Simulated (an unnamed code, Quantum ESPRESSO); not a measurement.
Records of electronic-structure calculations. Some values are withheld and marked by numbers in brackets.

```xyz
2
Lattice="3.171 0.000 0.000 0.000 3.171 0.000 0.000 0.000 3.171" Properties=species:S:1:pos:R:3 pbc="T T T" subject="Mode couplings of TaV in the B2 ordering in a second program" method="DFT PBE, scalar-relativistic, plane waves, PAW (and 1 further level or step)" program="unnamed code and Quantum ESPRESSO 7.5" settings_of_one_run="cutoff 420 eV, 6×6×6 k-mesh, Gaussian occupations, smearing width 0.2 eV, 8×8×8 scattering mesh, electron occupations off, 2×2×2 q-mesh" notes="The structure was built from a prototype and need not be the compound’s stable phase. This run has no spin polarisation, although V can carry a moment. The resistivity is not converged: the component that moves most changes by 43 % between the two finest meshes at 300 K. No spin–orbit coupling, which matters for Ta. The structure is a hand-built model. In the run quoted no mode is imaginary at the wavevectors of the 2×2×2 mesh; wavevectors off that mesh are interpolated. Only scattering by harmonic phonons counts; impurities, grain boundaries and thermal expansion are left out. The structure was built by hand as an ordered model, and its stability against other phases was not tested." run="PBE, q 2×2×2, k 6×6×6, scattering 8×8×8 (Gaussian smearing of 0.2 eV)" coupling_constant_lambda="[1]" log_mean_phonon_energy_omega_log="17.2 meV" states_at_the_fermi_level="1.69 states/eV/spin/cell" resistivity_at_300_k="16.8 μΩ cm" drude_plasma_energy="7.97 eV" resistivity_times_mean_free_path="4.03 × 10⁻¹⁶ Ω m²" hall_coefficient_at_300_k="8.2 × 10⁻¹¹ m³/C" change_between_its_two_finest_scattering_meshes="λ 19 %, resistivity at 300 K 43 %" time_of_that_run="22 s" coupling_lambda_by_gaussian_sums_at_0p2_ev_quantum_espresso_gbrv_cutoff_612_ev_q_2x2x2_k_6x6x6="1.50" coupling_lambda_by_gaussian_sums_at_0p2_ev_quantum_espresso_gbrv_cutoff_612_ev_q_2x2x2_k_10x10x10="1.26"
Ta    0.000    0.000    0.000
V     1.585    1.585    1.585
```

Fill in the bracketed values.

[1] coupling constant λ (TaV in the B2 ordering): 1.00. On the last rung that gave a resistivity at the base settings (q 2×2×2, k 6×6×6, scattering 8×8×8), TaV in the B2 ordering has λ = 1.0 and a phonon-limited resistivity of 16.8 μΩ cm at 300 K.

Measured cost of this study's runs, whether or not they are used above (PBE, TaV, 2 atoms), on shared hosts:

| program | run | k-mesh | cutoff | q-mesh | dense mesh | hardware | wall time |
| --- | --- | --- | --- | --- | --- | --- | --- |
| unnamed code | SCF | 6×6×6 | 420 eV | – | – | 4 threads of Arm Neoverse V2 | 0.33 s |
| unnamed code | cell relaxation | 10×10×10 | 420 eV | – | – | 4 threads of Arm Neoverse V2 | 2.1 s |
| unnamed code | DFPT phonons and electron-phonon coupling | 6×6×6 | 420 eV | 2×2×2 | 8×8×8 | 4 threads of Arm Neoverse V2 | 22 s |

Each time is that of one step. Some steps read the files of earlier runs, which need not all be listed here.

[Logs are printed without paths, hosts, clocks, repeated set-up lines and the standing remarks that a program may print on its own settings, such as how far it seeks lower states.]

[Hosts, paths, dates, database ids (printed as entryN), source tags and the programs' standing remarks are cut or masked in the printed files.]
